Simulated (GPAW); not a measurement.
Computed results, one entry a study.

```json
{"subject": "Geometry or basis: what sets the conductance of a Rh chain with one Zn atom in line", "lattice_ang": [[9.0, 0.0, 0.0], [0.0, 9.0, 0.0], [0.0, 0.0, 39.2866]], "atoms": [["Rh", 0.5, 0.5, 0.0293], ["Rh", 0.5, 0.5, 0.0878], ["Rh", 0.5, 0.5, 0.1464], ["Rh", 0.5, 0.5, 0.2049], ["Rh", 0.5, 0.5, 0.2634], ["Rh", 0.5, 0.5, 0.322], ["Rh", 0.5, 0.5, 0.3805], ["Rh", 0.5, 0.5, 0.4384], ["Zn", 0.5, 0.5, 0.5], ["Rh", 0.5, 0.5, 0.5616], ["Rh", 0.5, 0.5, 0.6195], ["Rh", 0.5, 0.5, 0.678], ["Rh", 0.5, 0.5, 0.7366], ["Rh", 0.5, 0.5, 0.7951], ["Rh", 0.5, 0.5, 0.8536], ["Rh", 0.5, 0.5, 0.9122], ["Rh", 0.5, 0.5, 0.9707]], "method": "GPAW LCAO, PAW setups; Landauer transmission from Green's functions with principal layers (ASE), zero bias (and 2 further levels or steps)", "program": "GPAW 26.7.0", "settings_of_one_run": "DZP basis, PBE, grid spacing 0.2 Å, smearing width 0.1 eV, energies (-2, 2, 0.025) eV, broadening 0.0001 eV, 1×1×2 SCF mesh, 10 k-points along the leads, period 11.5 Å, temperature 300 K, bias (0.1, 0.2, 0.5, 1, 1.5, 2) V", "cost": "7 runs, 31 min in all on 1 thread of Arm Neoverse V1, shared host (the runs of this entry)", "notes": "The leads kept an estimated spacing and the cell its length, so the junction may be under some tension or compression. The geometry comes from the orbital basis, which tends to overbind, and kept the symmetry of the start, so a structure of lower symmetry may lie lower. The run had no spin polarisation, so a magnetic state, which chains and small molecules with open shells often have, wasn’t tested. The currents use the zero-bias T(E) throughout, which holds only while the bias is small against the distance to the nearest feature.", "results": {"conductance": "1.37 G₀", "transmission_at_the_fermi_level_mean_of_the_spins": "1.37"}}
```

[Logs are printed without paths, hosts, clocks, repeated set-up lines and the standing remarks that a program may print on its own settings, such as how far it seeks lower states.]

[Hosts, paths, dates, database ids (printed as entryN), source tags and the programs' standing remarks are cut or masked in the printed files.]
